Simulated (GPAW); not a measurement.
# Ge K ELNES/XANES of Fe3Ge (Pm-3m) from DFT

What does one-electron theory with a core hole give for the Ge K edge of Fe3Ge (Pm-3m)?

Method: X-ray absorption from dipole matrix elements to empty bands, plane-wave PAW LDA, in GPAW 26.7.0.

## (1) Starting point

Symmetry: Pm-3m, No. 221, cubic system. The conventional cell has a = 3.661 Å, b = 3.661 Å, c = 3.661 Å, α = 90.00°, β = 90.00°, γ = 90.00°. Ge has 12 Fe at 2.59 Å nearest. Nearest to Fe lie 4 Ge at 2.59 Å and 8 Fe at 2.59 Å. Farther neighbours are not listed.

As a file:

```xyz
4
Lattice="3.6605 0.0000 0.0000 0.0000 3.6605 0.0000 0.0000 0.0000 3.6605" Properties=species:S:1:pos:R:3 pbc="T T T"
Ge    0.0000    0.0000    0.0000
Fe    1.8303    0.0000    1.8303
Fe    1.8303    1.8303    0.0000
Fe    0.0000    1.8303    1.8303
```

## (2) The field without a hole

A plain self-consistent run shows whether there is a gap and which moments survive; both decide the set-up of the core-hole run.

Input file scf.py:

```python
import numpy as np
from ase import Atoms
from ase.parallel import parprint, paropen
from gpaw import GPAW, PW, FermiDirac, Mixer, MixerDif, setup_paths
from gpaw.test import gen
setup_paths.insert(0, '.')
gen('Ge', name='nch1s', xcname='LDA', corehole=(1, 0, 0), write_xml=True)
from gpaw.mpi import world
world.barrier()

atoms = Atoms('GeFe3',
    cell=[[3.66050052, 0, 0],
     [0, 3.66050052, 0],
     [0, 0, 3.66050052]],
    scaled_positions=[[0, 0, 0],
     [0.5, 0, 0.5],
     [0.5, 0.5, 0],
     [0, 0.5, 0.5]],
    magmoms=[0.0, 4.0, 4.0, 4.0],
    pbc=True)
atoms.calc = calc = GPAW(legacy_gpaw=True, mode=PW(430), xc='LDA', setups={0: 'nch1s'},
    kpts={'size': (7, 7, 7), 'gamma': True}, occupations=FermiDirac(0.05),
    charge=0, mixer=MixerDif(0.05, 8, 50), maxiter=150,
    convergence={'density': 0.0001}, txt='scf.txt')
energy = atoms.get_potential_energy() + calc.get_reference_energy()
ef = calc.get_fermi_level()
out = dict(energy=energy, fermi=ef, forces=atoms.get_forces().tolist(), magmoms=atoms.get_magnetic_moments().tolist())
parprint(f'all-electron energy {energy:.4f} eV, Fermi level {ef:.4f} eV')
ev = np.array([[calc.get_eigenvalues(k, s) for k in range(len(calc.get_ibz_k_points()))] for s in range(calc.get_number_of_spins())])
out['homo'], out['lumo'], out['counts'] = ev[ev < ef].max(), ev[ev > ef].min(), sorted(set((ev < ef).sum((0, 2)).tolist()))
out['filled'] = (ev[:, 0] < ef).sum(1).tolist()
import json
with paropen('out.json', 'w') as f:
    json.dump(out, f)
```

The run is started by

```console
$ OMP_NUM_THREADS=1 mpirun -n 4 gpaw python scf.py
```

Numbers of over 12 decimals in the logs are rounded to 6 here.

Log:

```text
Input parameters:
  convergence: {density: 0.0001}
  kpts: {gamma: True,
         size: (7, 7, 7)}
  maxiter: 150
  mixer: {backend: pulay,
          beta: 0.05,
          method: difference,
          nmaxold: 8,
          weight: 50}
  mode: {ecut: 430.0,
         name: pw}
  occupations: {fixmagmom: False,
                name: fermi-dirac,
                width: 0.05}
  setups: {0: nch1s}

Initialize ...

[... PAW data sets ...]

Reference energy: -160691.635829  # eV

Spin-polarized calculation.
Initial magnetic moment: 12.000000

[... convergence settings ...]
Symmetries present (total): 48
  [... symmetry matrices ...]

343 k-points: 7 x 7 x 7 Monkhorst-Pack grid
20 k-points in the irreducible part of the Brillouin zone
       k-points in crystal coordinates                weights
   0:     0.00000000    0.00000000    0.00000000          1/343
   1:     0.14285714    0.00000000    0.00000000          6/343
   2:     0.14285714    0.14285714    0.00000000         12/343
   3:     0.14285714    0.14285714    0.14285714          8/343
   4:     0.28571429    0.00000000    0.00000000          6/343
   5:     0.28571429    0.14285714    0.00000000         24/343
   6:     0.28571429    0.14285714    0.14285714         24/343
   7:     0.28571429    0.28571429    0.00000000         12/343
   8:     0.28571429    0.28571429    0.14285714         24/343
   9:     0.28571429    0.28571429    0.28571429          8/343
          ...
  19:     0.42857143    0.42857143    0.42857143          8/343

Wave functions: Plane wave expansion
  Cutoff energy: 430.000 eV
  Number of coefficients (min, max): 979, 1021
  Pulay-stress correction: 0.000000 eV/Ang^3 (de/decut=0.000000)
  Using FFTW library
  Wavefunction extrapolation:
    Improved wavefunction reuse through dual PAW basis

Occupation numbers: Fermi-Dirac:
  width: 0.0500  # eV

Eigensolver
   Davidson(niter=2)

Densities:
  Coarse grid: 18*18*18 grid
  Fine grid: 36*36*36 grid
  Total Charge: 0.000000

Density mixing:
  Method: difference
  Backend: pulay
  Linear mixing parameter: 0.05
  old densities: 8
  Width of damping distribution: 1.1
  Damping of long wavelength oscillations: 50

[... Hamiltonian set-up ...]
Number of atoms: 4
Number of atomic orbitals: 31
Number of bands in calculation: 28
Number of valence electrons: 28
Bands to converge: occupied

... initialized

Initializing position-dependent things.

Density initialized from atomic densities
Creating initial wave functions:
  28 bands from LCAO basis set

Positions:
   0 Ge     0.000000    0.000000    0.000000    ( 0.0000,  0.0000,  0.0000)
   1 Fe     1.830250    0.000000    1.830250    ( 0.0000,  0.0000,  4.0000)
   2 Fe     1.830250    1.830250    0.000000    ( 0.0000,  0.0000,  4.0000)
   3 Fe     0.000000    1.830250    1.830250    ( 0.0000,  0.0000,  4.0000)

Unit cell:
           periodic     x           y           z      points  spacing
  1. axis:    yes    3.660501    0.000000    0.000000    18     0.2034
  2. axis:    yes    0.000000    3.660501    0.000000    18     0.2034
  3. axis:    yes    0.000000    0.000000    3.660501    18     0.2034

  Lengths:   3.660501   3.660501   3.660501
  Angles:   90.000000  90.000000  90.000000

Effective grid spacing dv^(1/3) = 0.2034

iter:   1   -34.357364                   +12.0203
iter:   2   -35.444997   -0.53  -1.37    +9.1617
iter:   3   -35.677447   -1.29  -1.37    +6.5864
iter:   4   -35.635837   -1.45  -1.49    +6.4609
iter:   5   -35.702861   -2.07  -1.76    +6.3179
iter:   6   -35.671800   -1.75  -1.64    +6.2963
iter:   7   -35.717791   -2.56  -1.89    +6.2804
iter:   8   -35.635530   -2.02  -1.70    +6.2932
iter:   9   -35.636096   -3.19  -2.66    +6.2834
iter:  10   -35.635930c  -3.81  -2.74    +6.2769
iter:  11   -35.635948c  -4.25  -2.90    +6.2736
iter:  12   -35.636354c  -4.32  -3.06    +6.2732
iter:  13   -35.636330c  -4.90  -3.03    +6.2717
iter:  14   -35.636195c  -5.10  -3.03    +6.2677
iter:  15   -35.636226c  -5.49  -3.19    +6.2677
iter:  16   -35.636112c  -5.34  -3.14    +6.2678
iter:  17   -35.636068c  -5.16  -3.39    +6.2679
iter:  18   -35.636064c  -6.08  -4.34c   +6.2680
iter:  19   -35.636069c  -6.50  -4.29c   +6.2674
iter:  20   -35.636067c  -6.68  -4.14c   +6.2686
iter:  21   -35.636066c  -7.17  -4.63c   +6.2690
iter:  22   -35.636066c  -7.50c -4.71c   +6.2693

Converged after 22 iterations.

Dipole moment: (-0.000000, 0.000000, -0.000000) |e|*Ang

Total magnetic moment: (0.000000, 0.000000, 6.269272)
Local magnetic moments:
   0 Ge ( 0.000000,  0.000000, -0.067652)
   1 Fe ( 0.000000,  0.000000,  2.088903)
   2 Fe ( 0.000000,  0.000000,  2.088903)
   3 Fe ( 0.000000,  0.000000,  2.088903)

Energy contributions relative to reference atoms: (reference = -160691.635829)

Kinetic:        +30.296785
Potential:      -24.640224
External:        +0.000000
XC:             -41.650032
Entropy (-ST):   -0.030043
Local:           +0.372426
SIC:             +0.000000
--------------------------
Free energy:    -35.651088
Extrapolated:   -35.636066

Spin contamination: 0.185168 electrons
Showing only first 2 kpts
                      Up                     Down
 Kpt  Band  Eigenvalues  Occupancy  Eigenvalues  Occupancy
  0    12      9.12317    1.00000     10.40542    0.17584
  0    13      9.13205    1.00000     11.47829    0.00000
  0    14      9.13205    1.00000     11.47829    0.00000
  0    15      9.77717    0.99998     11.79161    0.00000

  1    12      9.13063    1.00000     10.77434    0.00013
  1    13      9.25980    1.00000     11.37513    0.00000
  1    14      9.25980    1.00000     11.47736    0.00000
  1    15      9.67378    1.00000     11.66950    0.00000

Fermi level: 10.32818

No gap
No difference between direct/indirect transitions

Forces in eV/Ang:
  0 Ge   -0.00000    0.00000   -0.00000
  1 Fe    0.00000   -0.00000    0.00000
  2 Fe    0.00000    0.00000   -0.00000
  3 Fe   -0.00000    0.00000    0.00000
Scalar-relativistic atomic LDA calculation for Ge (Germanium, Z=32)
Core hole in 1s state (1s occupation: 2.0)
600 radial gridpoints.
|------------------------------------------------|
|------------------------------------------------|
[... the atom generator's iteration count ...]

Energy contributions:
-------------------------
Kinetic:    +2131.696277
XC:           -76.507741
Potential:  -4150.554705
-------------------------
Total:      -2095.366170

state      eigenvalue         ekin         rmax
-----------------------------------------------
1s^2.0 :  -401.842866   515.090131        0.031
2s^2.0 :   -50.305902    98.964053        0.176
2p^6.0 :   -44.029760    96.564637        0.141
3s^2.0 :    -6.161413    22.614711        0.543
3p^6.0 :    -4.240727    20.252387        0.543
3d^10.0:    -1.086330    14.971427        0.502
4s^2.0 :    -0.438785     2.517022        1.731
4p^2.0 :    -0.148734     1.354017        2.197
-----------------------------------------------
(units: Bohr and Hartree)

Generating PAW setup
Kinetic energy of the core from tauc = 2147.271331364656
Cutoffs:
rc(s)=1.900
rc(p)=1.900
rc(d)=1.900
rc(vbar)=1.710
rc(comp)=1.900
rc(nct)=1.900

Kinetic energy of the core states: 2123.954199
Charge: 0.0
Core electrons: 28.0
Valence electrons: 4.0
Pseudo-core charge: 2.362372
Shape function alpha=2.770
Pseudo-electron charge 6.607509
state    eigenvalue         norm
--------------------------------
4s(2) :    -0.438785     1.111852
*s    :     0.561215
4p(2) :    -0.148734     1.010717
*p    :     0.851266
*d    :     0.000000
--------------------------------

Diagonalizing with gridspacing h=0.050

state   all-electron     PAW
-------------------------------
4s:      -0.438785    -0.439067
4p:      -0.148734    -0.148919
*d:                    0.033272
*f:                    0.068661
-------------------------------
all-electron energy -160727.2719 eV, Fermi level 10.3282 eV
```

Elapsed: 14 s, on 4 MPI ranks of Arm Neoverse V1, shared host; peak memory 0.21 GiB; 56 s of CPU time.

The mesh shows no gap, so the system is treated as a metal and the core electron is put at the Fermi level (neutral cell).

Site moments (μB): -0.07, 2.09, 2.09, 2.09.

## (3) Spectrum without a core hole, 

This cheap baseline ignores the attraction of the hole: it shows the absorber's empty states as they are in the ground state. The data set with a hole of occupation 0 only carries the core orbital.

Input file xas.py:

```python
import numpy as np
from ase import Atoms
from ase.parallel import parprint, paropen
from gpaw import GPAW, PW, FermiDirac, Mixer, MixerDif, setup_paths
from gpaw.test import gen
setup_paths.insert(0, '.')
gen('Ge', name='nch1s', xcname='LDA', corehole=(1, 0, 0), write_xml=True)
from gpaw.mpi import world
world.barrier()

atoms = Atoms('GeFe3',
    cell=[[3.66050052, 0, 0],
     [0, 3.66050052, 0],
     [0, 0, 3.66050052]],
    scaled_positions=[[0, 0, 0],
     [0.5, 0, 0.5],
     [0.5, 0.5, 0],
     [0, 0.5, 0.5]],
    magmoms=[0.0, 4.0, 4.0, 4.0],
    pbc=True)
atoms.calc = calc = GPAW(legacy_gpaw=True, mode=PW(430), xc='LDA', setups={0: 'nch1s'},
    kpts={'size': (9, 9, 9), 'gamma': True}, occupations=FermiDirac(0.1),
    charge=0, mixer=MixerDif(0.05, 8, 50), maxiter=150,
    convergence={'density': 0.0001}, txt='scf.txt')
energy = atoms.get_potential_energy() + calc.get_reference_energy()
ef = calc.get_fermi_level()
out = dict(energy=energy, fermi=ef, forces=atoms.get_forces().tolist(), magmoms=atoms.get_magnetic_moments().tolist())
parprint(f'all-electron energy {energy:.4f} eV, Fermi level {ef:.4f} eV')
ev = np.array([[calc.get_eigenvalues(k, s) for k in range(len(calc.get_ibz_k_points()))] for s in range(calc.get_number_of_spins())])
out['homo'], out['lumo'], out['counts'] = ev[ev < ef].max(), ev[ev > ef].min(), sorted(set((ev < ef).sum((0, 2)).tolist()))
out['filled'] = (ev[:, 0] < ef).sum(1).tolist()

from ase.units import Ha
from gpaw.xas import dipole_matrix_elements
nb = int(calc.get_number_of_electrons() / 2) + 47
top = nb
nscf = calc.fixed_density(kpts={'size': (5, 5, 5), 'gamma': True},
    convergence={'eigenstates': 1.0}, txt='nscf.txt')
nscf.diagonalize_full_hamiltonian(nbands=nb)
cell = atoms.cell.array
ops = [cell.T @ U.T @ np.linalg.inv(cell.T) for U in nscf.wfs.kd.symmetry.op_scc]
E = np.arange(-25, 34, 0.1)
fwhm = np.interp(E, [4, 25], [1.96, 3.5])
Y, X, zero, highest = 0, 0, 1e9, 1e9
for spin in range(nscf.get_number_of_spins()):
    wfs = nscf.wfs
    A = dipole_matrix_elements(wfs.setups[0])
    eps = np.zeros((wfs.kd.nibzkpts, nb))
    d = np.zeros((3, A.shape[1], wfs.kd.nibzkpts, nb), complex)
    for kpt in wfs.kpt_u:
        if kpt.s == spin and 0 in kpt.P_ani:
            eps[kpt.k] = kpt.eps_n * Ha
            d[:, :, kpt.k] = (kpt.weight * wfs.nspins / 2) ** 0.5 * np.inner(A, kpt.P_ani[0])
    world.sum(eps)
    world.sum(d)
    T = np.einsum('amkn,bmkn->abkn', d, d.conj()).real
    T = sum(np.einsum('ai,ijkn,bj->abkn', R, T, R) for R in ops) / len(ops)
    empty = eps > ef
    zero, highest = min(zero, eps[empty].min()), min(highest, eps[:, top - 1].min())
    lines = [(eps, T, empty)] if spin == 0 else lines + [(eps, T, empty)]
for eps, T, empty in lines:
    f = np.einsum('aakn->akn', T).reshape(3, -1)
    x = eps.ravel() - zero
    w = np.interp(x, E, fwhm) / 2.35482
    g = np.exp(-0.5 * ((E[:, None] - x) / w) ** 2) / (w * (2 * np.pi) ** 0.5)
    Y = Y + (f * empty.ravel()) @ g.T
    X = X + (f * ~empty.ravel()) @ g.T
out.update(E=E.round(2).tolist(), xas=Y.tolist(), xes=X.tolist(), zero=zero, valid=highest - zero, nk=len(eps), nb=nb)
for i in range(0, len(E), 10):
    parprint(f'{E[i]:7.2f}', *(f'{v:10.3e}' for v in Y[:, i]))
import json
with paropen('out.json', 'w') as f:
    json.dump(out, f)
```

The run is started by

```console
$ OMP_NUM_THREADS=1 mpirun -n 4 gpaw python xas.py
```

Log:

```text
Input parameters:
  convergence: {density: 0.0001}
  kpts: {gamma: True,
         size: (9, 9, 9)}
  maxiter: 150
  mixer: {backend: pulay,
          beta: 0.05,
          method: difference,
          nmaxold: 8,
          weight: 50}
  mode: {ecut: 430.0,
         name: pw}
  occupations: {fixmagmom: False,
                name: fermi-dirac,
                width: 0.1}
  setups: {0: nch1s}

Initialize ...

[...]
SIC:             +0.000000
--------------------------
Free energy:    -35.542964
Extrapolated:   -35.487279

Spin contamination: 0.179027 electrons
Showing only first 2 kpts
                      Up                     Down
 Kpt  Band  Eigenvalues  Occupancy  Eigenvalues  Occupancy
[...]
1    14      9.19802    0.99998     11.44314    0.00001
  1    15      9.56818    0.99927     11.56956    0.00000

Fermi level: 10.28982

No gap
No difference between direct/indirect transitions
[key lines of the parts left out:]
Converged after 4 iterations.
Dipole moment: (-0.000000, -0.000000, 0.000000) |e|*Ang
```

Elapsed: 36 s, on 4 MPI ranks; peak memory 0.2 GiB.

The run ended with an error.

The program stopped, so this step gives no result.

## (4) Reference energy of the supercell

The photon energy needs a difference of total energies, so the cell and mesh of the coming hole run are first run without a hole.

Changes to scf.py since step 2:

```diff
@@ -10,14 +10,42 @@
 
-atoms = Atoms('GeFe3',
-    cell=[[3.66050052, 0, 0],
-     [0, 3.66050052, 0],
-     [0, 0, 3.66050052]],
+atoms = Atoms('Ge8Fe24',
+    cell=[[7.32100104, 0, 0],
+     [0, 7.32100104, 0],
+     [0, 0, 7.32100104]],
     scaled_positions=[[0, 0, 0],
+     [0, 0, 0.5],
+     [0, 0.5, 0],
+     [0.5, 0, 0],
+     [0, 0.5, 0.5],
      [0.5, 0, 0.5],
      [0.5, 0.5, 0],
-     [0, 0.5, 0.5]],
-    magmoms=[0.0, 4.0, 4.0, 4.0],
+     [0.5, 0.5, 0.5],
+     [0.25, 0, 0.25],
+     [0.25, 0, 0.75],
+     [0.25, 0.5, 0.25],
+     [0.75, 0, 0.25],
+     [0.25, 0.5, 0.75],
+     [0.75, 0, 0.75],
+     [0.75, 0.5, 0.25],
+     [0.75, 0.5, 0.75],
+     [0.25, 0.25, 0],
+     [0.25, 0.25, 0.5],
+     [0.25, 0.75, 0],
+     [0.75, 0.25, 0],
+     [0.25, 0.75, 0.5],
+     [0.75, 0.25, 0.5],
+     [0.75, 0.75, 0],
+     [0.75, 0.75, 0.5],
+     [0, 0.25, 0.25],
+     [0, 0.25, 0.75],
+     [0, 0.75, 0.25],
+     [0.5, 0.25, 0.25],
+     [0, 0.75, 0.75],
+     [0.5, 0.25, 0.75],
+     [0.5, 0.75, 0.25],
+     [0.5, 0.75, 0.75]],
+    magmoms=[0.0, 0.0, 0.0, 0.0, 0.0, 0.0, 0.0, 0.0, 4.0, 4.0, 4.0, 4.0, 4.0, 4.0, 4.0, 4.0, 4.0, 4.0, 4.0, 4.0, 4.0, 4.0, 4.0, 4.0, 4.0, 4.0, 4.0, 4.0, 4.0, 4.0, 4.0, 4.0],
     pbc=True)
 atoms.calc = calc = GPAW(legacy_gpaw=True, mode=PW(430), xc='LDA', setups={0: 'nch1s'},
-    kpts={'size': (7, 7, 7), 'gamma': True}, occupations=FermiDirac(0.05),
+    kpts={'size': (3, 3, 3), 'gamma': True}, occupations=FermiDirac(0.1),
     charge=0, mixer=MixerDif(0.05, 8, 50), maxiter=150,
```

The run is started by

```console
$ OMP_NUM_THREADS=1 mpirun -n 4 gpaw python scf.py
```

Log:

```text
Input parameters:
  convergence: {density: 0.0001}
  kpts: {gamma: True,
         size: (3, 3, 3)}
  maxiter: 150
  mixer: {backend: pulay,
          beta: 0.05,
          method: difference,
          nmaxold: 8,
          weight: 50}
  mode: {ecut: 430.0,
         name: pw}
  occupations: {fixmagmom: False,
                name: fermi-dirac,
                width: 0.1}
  setups: {0: nch1s}

Initialize ...

[...]
4s(2) :    -0.438785     1.111852
*s    :     0.561215
4p(2) :    -0.148734     1.010717
*p    :     0.851266
*d    :     0.000000
--------------------------------

Diagonalizing with gridspacing h=0.050

state   all-electron     PAW
-------------------------------
4s:      -0.438785    -0.439067
4p:      -0.148734    -0.148919
*d:                    0.033272
*f:                    0.068661
-------------------------------
all-electron energy -1285818.1780 eV, Fermi level 10.2914 eV
[key lines of the parts left out:]
Converged after 28 iterations.
Dipole moment: (-0.000000, -0.000000, 0.000000) |e|*Ang
Free energy:   -285.583616
Fermi level: 10.29144
```

Wall time 5.1 min (4 MPI ranks); peak memory 0.81 GiB.

Reference energy: -1285818.178 eV with the cores included.

(Part 1 of 3 ends here.)

[Banner, clock and machine lines of the logs are left out without a mark of their own.]

[Logs are printed without paths, hosts, clocks, repeated set-up lines and the standing remarks that a program may print on its own settings, such as how far it seeks lower states.]

[Hosts, paths, dates, database ids (printed as entryN), source tags and the programs' standing remarks are cut or masked in the printed files.]

[Lists of maxima count a maximum above −3 eV only where it reaches 4 % of the highest in the window and stands out from its surroundings by 2 % of it (1.5 % where it reaches 55 %); shoulders and weaker maxima are passed over, and of the rest the first, up to two pre-edge ones and the few strongest are named.]
